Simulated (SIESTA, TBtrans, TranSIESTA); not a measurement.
# Transport through Sb chain with two Si atoms in line (relaxed at zero bias, lead layers held), part 3 of 4

Aim: how much does the transmission of Sb chain with two Si atoms in line (relaxed at zero bias, lead layers held) hang on the level of theory, and what does each level cost? The current runs along the third cell vector; the first and last atoms are layers of the leads.

SIESTA 5.4.2, TranSIESTA 5.4.2 and TBtrans 5.4.2; PBE, numerical atomic orbitals (DZP), PseudoDojo norm-conserving files converted to PSML; other levels are named step by step (the session's first sound run).

So far, transmission at the Fermi level: step 5 (T(E) at 0 V, case PBE, DZP) 1.45. Also open channels of the lead: step 5 3.00.

**6. The junction at zero bias, case basis TZP, energy shift 0.002 Ry**

This step: PBE, numerical atomic orbitals (TZP), PseudoDojo norm-conserving files converted to PSML; open system by non-equilibrium Green functions (TranSIESTA 5.4.2).

Changed here: basis TZP, energy shift 0.002 Ry. A smaller basis is cheaper as a rule and a larger one more complete; the conductance shows what that is worth. The electrode was run again at this level first.

DEV.fdf

```
SystemLabel DEV
NumberOfAtoms 12
NumberOfSpecies 2
%block ChemicalSpeciesLabel
  1 51 Sb
  2 14 Si
%endblock ChemicalSpeciesLabel
LatticeConstant 1.0 Ang
%block LatticeVectors
  9.000000 0.000000 0.000000
  0.000000 9.000000 0.000000
  0.000000 0.000000 31.873000
%endblock LatticeVectors
AtomicCoordinatesFormat Ang
%block AtomicCoordinatesAndAtomicSpecies
  4.500000 4.500000 1.375000 1
  4.500000 4.500000 4.125000 1
  4.500000 4.500000 6.875000 1
  4.500000 4.500000 9.509235 1
  4.500000 4.500000 12.447885 1
  4.500000 4.500000 14.819259 2
  4.500000 4.500000 17.053743 2
  4.500000 4.500000 19.425117 1
  4.500000 4.500000 22.363766 1
  4.500000 4.500000 24.998000 1
  4.500000 4.500000 27.748000 1
  4.500000 4.500000 30.498000 1
%endblock AtomicCoordinatesAndAtomicSpecies
XC.Functional GGA
XC.Authors PBE
PAO.BasisSize TZP
PAO.EnergyShift 0.002 Ry
PAO.SplitNorm 0.15
Mesh.Cutoff 250 Ry
ElectronicTemperature 300 K
Spin non-polarized
MaxSCFIterations 200
SCF.MustConverge true
SCF.DM.Tolerance 0.002
SCF.H.Tolerance 0.03 eV
TS.SCF.DM.Tolerance 0.0001
TS.SCF.H.Tolerance 2.205e-04 Ry
SCF.Mixer.Method Pulay
SCF.Mixer.Weight 0.1
SCF.Mixer.History 10
WriteMullikenPop 1
%block kgrid.MonkhorstPack
  1 0 0 0.0
  0 1 0 0.0
  0 0 5 0.0
%endblock kgrid.MonkhorstPack
%block TS.Elecs
  Left
  Right
%endblock TS.Elecs
%block TS.Elec.Left
  HS ELEC.TSHS
  DM-init bulk
  chemical-potential Left
  semi-inf-direction -A3
  electrode-position 1
  bulk true
  Eta 0.0001 eV
  Out-of-core true
  tbt.Out-of-core false
%endblock TS.Elec.Left
%block TS.Elec.Right
  HS ELEC.TSHS
  DM-init bulk
  chemical-potential Right
  semi-inf-direction +A3
  electrode-position end -1
  bulk true
  Eta 0.0001 eV
  Out-of-core true
  tbt.Out-of-core false
%endblock TS.Elec.Right
%block TS.ChemPots
  Left
  Right
%endblock TS.ChemPots
%block TS.ChemPot.Left
  mu V/2
  contour.eq
    begin
      C-Left
      T-Left
    end
%endblock TS.ChemPot.Left
%block TS.Contour.C-Left
  part circle
  from -50.0 eV + V/2 to -10 kT + V/2
  points 25
  method g-legendre
%endblock TS.Contour.C-Left
%block TS.Contour.T-Left
  part tail
  from prev to inf
  points 10
  method g-fermi
%endblock TS.Contour.T-Left
%block TS.ChemPot.Right
  mu -V/2
  contour.eq
    begin
      C-Right
      T-Right
    end
%endblock TS.ChemPot.Right
%block TS.Contour.C-Right
  part circle
  from -50.0 eV - V/2 to -10 kT - V/2
  points 25
  method g-legendre
%endblock TS.Contour.C-Right
%block TS.Contour.T-Right
  part tail
  from prev to inf
  points 10
  method g-fermi
%endblock TS.Contour.T-Right
TS.Elecs.Neglect.Principal true
TS.Contours.Eq.Pole 2.5 eV
%block TS.Contours.nEq
  neq
%endblock TS.Contours.nEq
%block TS.Contour.nEq.neq
  part line
  from -|V|/2 - 5 kT to |V|/2 + 5 kT
  delta 0.02 eV
  method mid-rule
%endblock TS.Contour.nEq.neq
SaveElectrostaticPotential true
DM.UseSaveDM true
SolutionMethod transiesta
TS.Voltage 0 eV
TS.SCF.dQ.Converge false
TS.Contours.nEq.Eta 0.005 eV
```

On the command line:

```console
> OMP_NUM_THREADS=1 mpirun -n 2 siesta DEV.fdf > long.scf0.out
```

Output:

```text
[...]
initatomlists: Number of atoms, orbitals, and projectors:     12   254   216
siesta: k-grid: Number of k-points = 3
ts: Voltage                                         =    0.0000 Volts
Attempting to read DM, EDM from TSDE file... Failed...
Attempting to read DM from file... Failed...
InitMesh: MESH = 90 x 90 x 320 = 2592000
[...]
iscf     Eharris(eV)        E_KS(eV)     FreeEng(eV)     dDmax    Ef(eV) dHmax(eV)
[...]
ts-scf:   16   -30464.093850   -30464.187352   -30464.187352  0.002548 -4.821766  0.003562
[...]
ts-q:    66.857    43.987     1.089    43.987     1.089  0.220E-01
ts-scf:   19   -30464.179558   -30464.179191   -30464.179191  0.000010 -4.821766  0.000096
[...]
SCF Convergence by DM+H criterion
max |DM_out - DM_in|         :     0.0000095430
max |H_out - H_in|      (eV) :     0.0000961995
     Q(TS) - Q(dev)          :     0.0219559405
SCF cycle converged after 19 iterations
Total charge                  [Q]  :    158.02196
Excess charge                [dQ]  :  2.19559E-02
siesta:         Total =  -24961.519253
siesta:         Fermi =      -4.821766
dhscf: Vacuum level (max, mean) =    0.104857    0.037406 eV
Job completed
```

Elapsed: 53 s, on 2 MPI ranks of Arm Neoverse V2, shared host; peak memory 0.87 GiB.

The open region is not held to a fixed charge; it ends 0.022 electron over neutrality, which is small.

**7. T(E) at 0 V, case basis TZP, energy shift 0.002 Ry**

This step: PBE, numerical atomic orbitals (TZP), PseudoDojo norm-conserving files converted to PSML; open system by non-equilibrium Green functions (TBtrans 5.4.2).

TBT.fdf

```
TS.Voltage 0 eV
%block TBT.k
  1 0 0 0.0
  0 1 0 0.0
  0 0 1 0.0
%endblock TBT.k
%block TBT.Contour.line
  from -2.0125 eV to 2.0125 eV
  delta 0.025 eV
  method mid-rule
%endblock TBT.Contour.line
TBT.T.Bulk true
TBT.DOS.Gf true
TBT.T.Eig 3
TBT.Elecs.Eta 0.0001 eV
TBT.DOS.A true
TBT.Current.Orb true
%include DEV.fdf
```

On the command line:

```console
> OMP_NUM_THREADS=1 mpirun -n 2 tbtrans TBT.fdf > long.tbt0.out
```

Output:

```text
[set-up: chosen lines alone; mixer, timer, moment and ruler lines and repeats of a warning are left out throughout]
                           *  WELCOME TO TBtrans  *
reinit: Reading from file TBT.fdf
reinit: System Label: DEV
tbt: Number of transport k-points = 1
tbt: Electronic temperature (reference)             =  300.0000 K
tbt: No applied bias
tbt:           >> Electrodes <<
tbt: >> Left
tbt:   Chemical shift                               =    0.000000 eV
tbt:   Electronic temperature                       =  300.000000 K
[...]
Overlap          :  S(64,152)|@R=2 =   0.00
 Right principal cell is extending out with 64 elements:
    Atom 1 connects with atom 3
    Orbital 20 connects with orbital 64
    Hamiltonian value: |H(20,262)|@R=-2 =  0.210E-22 eV
    Overlap          :  S(20,262)|@R=-2 =   0.00
Region (6): [A]-device
  [ 4 -- 9 ]
  [ 1 -- 3 ]
  [ 4 -- 6 ]
  [ 10 -- 12 ]
  [ 7 -- 9 ]
Region (3): [TRI] device region
tbt: [memory] sum of electrode and sparse: 1.450 MB
tbt: Estimated file size of DEV.TBT.nc: 7.247 MB
[...]
Currents (ensure entire Fermi function window):
Left -> Right, V [V] / I [A]:  0.00000     V /  0.00000     A
Left -> Right, V [V] / P [W]:  0.00000     V /  0.00000     W
```

The job ended after 3.6 s (2 MPI ranks; peak memory 0.18 GiB).

One spin. Table of transmission by energy, zero at the Fermi level:

| energy (eV) | transmission |
| --- | --- |
| -2.000 | 0.714 |
| -1.900 | 0.704 |
| -1.800 | 0.695 |
| -1.700 | 0.685 |
| -1.600 | 0.697 |
| -1.500 | 1.22 |
| -1.400 | 2.30 |
| -1.325 | 2.64 |
| -1.300 | 2.60 |
| -1.200 | 2.31 |
| -1.100 | 2.20 |
| -1.000 | 2.28 |
| -0.900 | 2.47 |
| -0.800 | 2.59 |
| -0.700 | 2.48 |
| -0.600 | 2.18 |
| -0.500 | 1.88 |
| -0.400 | 1.66 |
| -0.300 | 1.51 |
| -0.200 | 1.44 |
| -0.100 | 1.41 |
| 0.000 | 1.44 |
| 0.100 | 1.51 |
| 0.200 | 1.63 |
| 0.300 | 1.81 |
| 0.400 | 2.04 |
| 0.500 | 2.30 |
| 0.600 | 2.51 |
| 0.700 | 2.59 |
| 0.800 | 2.53 |
| 0.900 | 2.36 |
| 1.000 | 2.17 |
| 1.100 | 2.01 |
| 1.200 | 1.89 |
| 1.300 | 1.81 |
| 1.400 | 1.76 |
| 1.500 | 1.73 |
| 1.600 | 1.72 |
| 1.700 | 1.70 |
| 1.800 | 1.65 |
| 1.900 | 1.49 |
| 2.000 | 0.981 |

The conductance is 1.44 G0, 0.99 % under that of the case PBE, DZP. The largest eigenchannels at the Fermi level pass 0.54, 0.45 and 0.45.

**8. The junction at zero bias, case basis SZP**

This step: PBE, numerical atomic orbitals (SZP), PseudoDojo norm-conserving files converted to PSML; open system by non-equilibrium Green functions (TranSIESTA 5.4.2).

Changed here: basis SZP. A smaller basis is cheaper as a rule and a larger one more complete; the conductance shows what that is worth. The electrode was run again at this level first.

DEV.fdf, as its differences from that of step 6:

```diff
@@ -30,4 +30,4 @@
 XC.Authors PBE
-PAO.BasisSize TZP
-PAO.EnergyShift 0.002 Ry
+PAO.BasisSize SZP
+PAO.EnergyShift 0.01 Ry
 PAO.SplitNorm 0.15
```

On the command line:

```console
> OMP_NUM_THREADS=1 mpirun -n 2 siesta DEV.fdf > szp.scf0.out
```

Output:

```text
[...]
initatomlists: Number of atoms, orbitals, and projectors:     12   158   216
siesta: k-grid: Number of k-points = 3
ts: Voltage                                         =    0.0000 Volts
Attempting to read DM, EDM from TSDE file... Failed...
Attempting to read DM from file... Failed...
InitMesh: MESH = 90 x 90 x 320 = 2592000
[...]
iscf     Eharris(eV)        E_KS(eV)     FreeEng(eV)     dDmax    Ef(eV) dHmax(eV)
[...]
ts-scf:   10   -30466.974662   -30467.237287   -30467.237287  0.004034 -4.522431  0.032203
[...]
ts-q:    66.966    44.126     1.012    44.126     1.012  0.117E+00
ts-scf:   13   -30467.295879   -30467.291011   -30467.291011  0.000078 -4.522431  0.002062
[...]
SCF Convergence by DM+H criterion
max |DM_out - DM_in|         :     0.0000781789
max |H_out - H_in|      (eV) :     0.0020624518
     Q(TS) - Q(dev)          :     0.1167367461
SCF cycle converged after 13 iterations
Total charge                  [Q]  :    158.11674
Excess charge                [dQ]  :  1.16737E-01
siesta:         Total =  -24949.528306
siesta:         Fermi =      -4.522431
dhscf: Vacuum level (max, mean) =    0.349080    0.155109 eV
Job completed
```

The job ended after 26 s (2 MPI ranks; peak memory 0.7 GiB).

The open region is not held to a fixed charge; it ends 0.12 electron over neutrality, which is much: levels can be shifted. The largest force on an atom between the electrode layers and over 3 Å from them is 0.97 eV/Å.

**9. T(E) at 0 V, case basis SZP**

This step: PBE, numerical atomic orbitals (SZP), PseudoDojo norm-conserving files converted to PSML; open system by non-equilibrium Green functions (TBtrans 5.4.2).

TBT.fdf is that of step 7.

On the command line:

```console
> OMP_NUM_THREADS=1 mpirun -n 2 tbtrans TBT.fdf > szp.tbt0.out
```

Output:

```text
[set-up: chosen lines alone; mixer, timer, moment and ruler lines and repeats of a warning are left out throughout]
                           *  WELCOME TO TBtrans  *
reinit: Reading from file TBT.fdf
reinit: System Label: DEV
tbt: Number of transport k-points = 1
tbt: Electronic temperature (reference)             =  300.0000 K
tbt: No applied bias
tbt:           >> Electrodes <<
tbt: >> Left
tbt:   Chemical shift                               =    0.000000 eV
tbt:   Electronic temperature                       =  300.000000 K
[...]
tbt:   Chemical shift                               =    0.000000 eV
tbt:   Electronic temperature                       =  300.000000 K
tbt:   Electrode self-energy imaginary Eta          =  0.1000E-03 eV
ts:              >> TBtrans contour <<
 Left principal cell is perfect!
 Right principal cell is perfect!
Region (6): [A]-device
  [ 4 -- 9 ]
  [ 1 -- 3 ]
  [ 4 -- 5 ]
  [ 10 -- 12 ]
  [ 8 -- 9 ]
Region (3): [TRI] device region
tbt: [memory] sum of electrode and sparse: 491.438 kB
tbt: Estimated file size of DEV.TBT.nc: 2.518 MB
[...]
Currents (ensure entire Fermi function window):
Left -> Right, V [V] / I [A]:  0.00000     V /  0.00000     A
Left -> Right, V [V] / P [W]:  0.00000     V /  0.00000     W
```

Run time: 1.5 s. Hardware: 2 MPI ranks; peak memory 0.19 GiB.

One spin. Transmission against energy, zero at the Fermi level:

energy (eV), transmission and a bar from the least value:
```
   -2.000       0.75 
   -1.800       0.74 
   -1.600       0.77 #
   -1.400       2.56 ############################
   -1.350       2.70 ##############################
   -1.200       2.28 ########################
   -1.000       2.35 #########################
   -0.800       2.66 #############################
   -0.600       2.20 ######################
   -0.400       1.69 ###############
   -0.200       1.49 ###########
    0.000       1.50 ############
    0.200       1.71 ###############
    0.400       2.14 #####################
    0.600       2.60 #############################
    0.675       2.67 #############################
    0.800       2.57 ############################
    1.000       2.19 ######################
    1.200       1.89 ##################
    1.400       1.75 ################
    1.600       1.70 ###############
    1.800       1.62 #############
    2.000       0.97 ####
```

The conductance is 1.50 G0, 3.4 % over that of the case PBE, DZP. The largest eigenchannels at the Fermi level pass 0.62, 0.44 and 0.44.

**10. The junction at zero bias, case functional LDA**

This step: LDA, numerical atomic orbitals (DZP), PseudoDojo norm-conserving files converted to PSML; open system by non-equilibrium Green functions (TranSIESTA 5.4.2).

Changed here: functional LDA. The functional moves the levels of the channel against the Fermi level. The electrode was run again at this level first.

DEV.fdf, as its differences from that of step 8:

```diff
@@ -28,5 +28,5 @@
 %endblock AtomicCoordinatesAndAtomicSpecies
-XC.Functional GGA
-XC.Authors PBE
-PAO.BasisSize SZP
+XC.Functional LDA
+XC.Authors PW92
+PAO.BasisSize DZP
 PAO.EnergyShift 0.01 Ry
```

On the command line:

```console
> OMP_NUM_THREADS=1 mpirun -n 2 siesta DEV.fdf > lda.scf0.out
```

Output:

```text
[...]
initatomlists: Number of atoms, orbitals, and projectors:     12   206   216
siesta: k-grid: Number of k-points = 3
ts: Voltage                                         =    0.0000 Volts
Attempting to read DM, EDM from TSDE file... Failed...
Attempting to read DM from file... Failed...
InitMesh: MESH = 90 x 90 x 320 = 2592000
[...]
iscf     Eharris(eV)        E_KS(eV)     FreeEng(eV)     dDmax    Ef(eV) dHmax(eV)
[...]
ts-scf:   12   -30393.067875   -30393.077588   -30393.077588  0.000420 -4.543401  0.005507
[...]
ts-q:    66.888    44.013     1.097    44.013     1.097  0.935E-01
ts-scf:   15   -30393.088126   -30393.089724   -30393.089724  0.000044 -4.543401  0.000015
[...]
SCF Convergence by DM+H criterion
max |DM_out - DM_in|         :     0.0000438000
max |H_out - H_in|      (eV) :     0.0000145814
     Q(TS) - Q(dev)          :     0.0935398909
SCF cycle converged after 15 iterations
Total charge                  [Q]  :    158.09354
Excess charge                [dQ]  :  9.35399E-02
siesta:         Total =  -24890.599930
siesta:         Fermi =      -4.543401
dhscf: Vacuum level (max, mean) =    0.144087    0.069966 eV
Job completed
```

It took 20 s on 2 MPI ranks; peak memory 0.74 GiB.

The open region is not held to a fixed charge; it ends 0.093 electron over neutrality, which can shift levels.

**11. Transmission at zero bias, case functional LDA**

This step: LDA, numerical atomic orbitals (DZP), PseudoDojo norm-conserving files converted to PSML; open system by non-equilibrium Green functions (TBtrans 5.4.2).

TBT.fdf is that of step 9.

On the command line:

```console
> OMP_NUM_THREADS=1 mpirun -n 2 tbtrans TBT.fdf > lda.tbt0.out
```

Output:

```text
[set-up: chosen lines alone; mixer, timer, moment and ruler lines and repeats of a warning are left out throughout]
                           *  WELCOME TO TBtrans  *
reinit: Reading from file TBT.fdf
reinit: System Label: DEV
tbt: Number of transport k-points = 1
tbt: Electronic temperature (reference)             =  300.0000 K
tbt: No applied bias
tbt:           >> Electrodes <<
tbt: >> Left
tbt:   Chemical shift                               =    0.000000 eV
tbt:   Electronic temperature                       =  300.000000 K
[...]
tbt:   Chemical shift                               =    0.000000 eV
tbt:   Electronic temperature                       =  300.000000 K
tbt:   Electrode self-energy imaginary Eta          =  0.1000E-03 eV
ts:              >> TBtrans contour <<
 Left principal cell is perfect!
 Right principal cell is perfect!
Region (6): [A]-device
  [ 4 -- 9 ]
  [ 1 -- 3 ]
  [ 4 -- 5 ]
  [ 10 -- 12 ]
  [ 8 -- 9 ]
Region (3): [TRI] device region
tbt: [memory] sum of electrode and sparse: 833.938 kB
tbt: Estimated file size of DEV.TBT.nc: 4.323 MB
[...]
Currents (ensure entire Fermi function window):
Left -> Right, V [V] / I [A]:  0.00000     V /  0.00000     A
Left -> Right, V [V] / P [W]:  0.00000     V /  0.00000     W
```

It took 2.3 s on 2 MPI ranks; peak memory 0.19 GiB.

One spin. Table of transmission by energy, zero at the Fermi level:

energy (eV), transmission and a bar from the least value:
```
   -2.000       0.71 #
   -1.900       0.70 
   -1.800       0.69 
   -1.700       0.69 
   -1.600       0.68 
   -1.500       1.12 #######
   -1.400       2.20 #######################
   -1.325       2.65 ##############################
   -1.300       2.63 ##############################
   -1.200       2.36 ##########################
   -1.100       2.24 ########################
   -1.000       2.31 #########################
   -0.900       2.48 ###########################
   -0.800       2.60 #############################
   -0.700       2.51 ############################
   -0.600       2.23 ########################
   -0.500       1.94 ###################
   -0.400       1.71 ################
   -0.300       1.56 #############
   -0.200       1.47 ############
   -0.100       1.45 ############
    0.000       1.47 ############
    0.100       1.54 #############
    0.200       1.66 ###############
    0.300       1.84 ##################
    0.400       2.07 #####################
    0.500       2.33 #########################
    0.600       2.54 ############################
    0.700       2.63 ##############################
    0.800       2.55 #############################
    0.900       2.38 ##########################
    1.000       2.19 #######################
    1.100       2.02 ####################
    1.200       1.89 ##################
    1.300       1.80 #################
    1.400       1.75 ################
    1.500       1.72 ################
    1.600       1.70 ################
    1.700       1.67 ###############
    1.800       1.61 ##############
    1.900       1.43 ###########
    2.000       0.99 #####
```

The conductance is 1.47 G0, 1.3 % over that of the case PBE, DZP. The largest eigenchannels at the Fermi level pass 0.57, 0.45 and 0.45.

**12. The junction at zero bias, case basis DZ**

This step: PBE, numerical atomic orbitals (DZ), PseudoDojo norm-conserving files converted to PSML; open system by non-equilibrium Green functions (TranSIESTA 5.4.2).

Changed here: basis DZ. A smaller basis is cheaper as a rule and a larger one more complete; the conductance shows what that is worth. The electrode was run again at this level first.

DEV.fdf, as its differences from that of step 10:

```diff
@@ -28,5 +28,5 @@
 %endblock AtomicCoordinatesAndAtomicSpecies
-XC.Functional LDA
-XC.Authors PW92
-PAO.BasisSize DZP
+XC.Functional GGA
+XC.Authors PBE
+PAO.BasisSize DZ
 PAO.EnergyShift 0.01 Ry
```

On the command line:

```console
> OMP_NUM_THREADS=1 mpirun -n 2 siesta DEV.fdf > dz.scf0.out
```

Output:

```text
[...]
initatomlists: Number of atoms, orbitals, and projectors:     12   146   216
siesta: k-grid: Number of k-points = 3
ts: Voltage                                         =    0.0000 Volts
Attempting to read DM, EDM from TSDE file... Failed...
Attempting to read DM from file... Failed...
InitMesh: MESH = 90 x 90 x 320 = 2592000
[...]
iscf     Eharris(eV)        E_KS(eV)     FreeEng(eV)     dDmax    Ef(eV) dHmax(eV)
[...]
ts-scf:   12   -30538.061190   -30538.090548   -30538.090548  0.001534 -4.098828  0.004196
[...]
ts-q:    67.112    44.403     0.798    44.403     0.798  0.112E+00
ts-scf:   15   -30538.099384   -30538.099453   -30538.099453  0.000007 -4.098828  0.000079
[...]
SCF Convergence by DM+H criterion
max |DM_out - DM_in|         :     0.0000070092
max |H_out - H_in|      (eV) :     0.0000788963
     Q(TS) - Q(dev)          :     0.1116532270
SCF cycle converged after 15 iterations
Total charge                  [Q]  :    158.11165
Excess charge                [dQ]  :  1.11653E-01
siesta:         Total =  -24943.568064
siesta:         Fermi =      -4.098828
dhscf: Vacuum level (max, mean) =    0.230613    0.125367 eV
Job completed
```

Run time: 24 s. Hardware: 2 MPI ranks; peak memory 0.68 GiB.

The open region is not held to a fixed charge; it ends 0.11 electron over neutrality, which is much: levels can be shifted.

(Continued in part 4 of 4.)

[Logs are printed without paths, hosts, clocks, repeated set-up lines and the standing remarks that a program may print on its own settings, such as how far it seeks lower states.]

[Hosts, paths, dates, database ids (printed as entryN), source tags and the programs' standing remarks are cut or masked in the printed files.]

[The hand estimate by Mott's formula is printed only where it lies within 25 % of the full integral.]
